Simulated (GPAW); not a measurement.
```cif
data_be7znse8
_symmetry_space_group_name_H-M 'P 1'
_symmetry_Int_Tables_number 1
_cell_length_a 7.3612
_cell_length_b 7.3612
_cell_length_c 7.3612
_cell_angle_alpha 60.000
_cell_angle_beta 60.000
_cell_angle_gamma 60.000
_cell_volume 282.05
loop_
_atom_site_label
_atom_site_type_symbol
_atom_site_fract_x
_atom_site_fract_y
_atom_site_fract_z
_atom_site_occupancy
Be1 Be 0.99908 0.00022 0.99945 1
Se2 Se 0.10406 0.13117 0.13220 1
Be3 Be 0.99962 0.99975 0.50060 1
Se4 Se 0.12535 0.12494 0.62467 1
Be5 Be 0.99985 0.49912 0.00150 1
Se6 Se 0.12477 0.62512 0.12526 1
Be7 Be 0.99989 0.49998 0.50034 1
Se8 Se 0.12398 0.62480 0.62615 1
Zn9 Zn 0.49915 0.00081 0.00029 1
Se10 Se 0.63092 0.13212 0.13183 1
Be11 Be 0.50057 0.00004 0.50046 1
Se12 Se 0.63116 0.13289 0.60521 1
Be13 Be 0.49977 0.50077 0.99873 1
Se14 Se 0.63137 0.60583 0.13076 1
Be15 Be 0.49873 0.50143 0.49882 1
Se16 Se 0.62503 0.62532 0.62405 1
_calc_subject 'Core-hole calculation of the Se K edge in zinc-blende (ZnSe)₁₋ₓ(BeSe)ₓ at x = 0.875'
_calc_method 'X-ray absorption from dipole matrix elements to empty bands, plane-wave PAW PBE (and 2 further levels or steps)'
_calc_program 'GPAW 26.7.0'
_calc_settings_of_one_run 'absorber element Se, edge K, core hole XCH, cutoff 400 eV, 3×3×3 k-mesh, smearing width 0.04 eV, charge keyword -1 e, hole distance 7.361 Å, k mesh spectrum 4×4×4, empty bands 145, core width tabulated 2.33 eV'
_calc_cost '6 runs, 7.6 min in all on 4 MPI ranks of Intel Xeon Platinum 8488C (Sapphire Rapids), shared host (the runs of this entry)'
_calc_absorber_and_edge 'Se K, atom 2 of the ground-state input (counted from 1)'
_calc_surroundings '3 Be at 2.21 Å and 1 Zn at 2.37 Å (distorted tetrahedral)'
_calc_highest_intensity_below_24_ev '4.2 eV above the zero, height 1.58'
```

[Logs are printed without paths, hosts, clocks, repeated set-up lines and the standing remarks that a program may print on its own settings, such as how far it seeks lower states.]

[Hosts, paths, dates, database ids (printed as entryN), source tags and the programs' standing remarks are cut or masked in the printed files.]

[Lists of maxima count a maximum above −3 eV only where it reaches 4 % of the highest in the window and stands out from its surroundings by 2 % of it (1.5 % where it reaches 55 %); shoulders and weaker maxima are passed over, and of the rest the first, up to two pre-edge ones and the few strongest are named.]
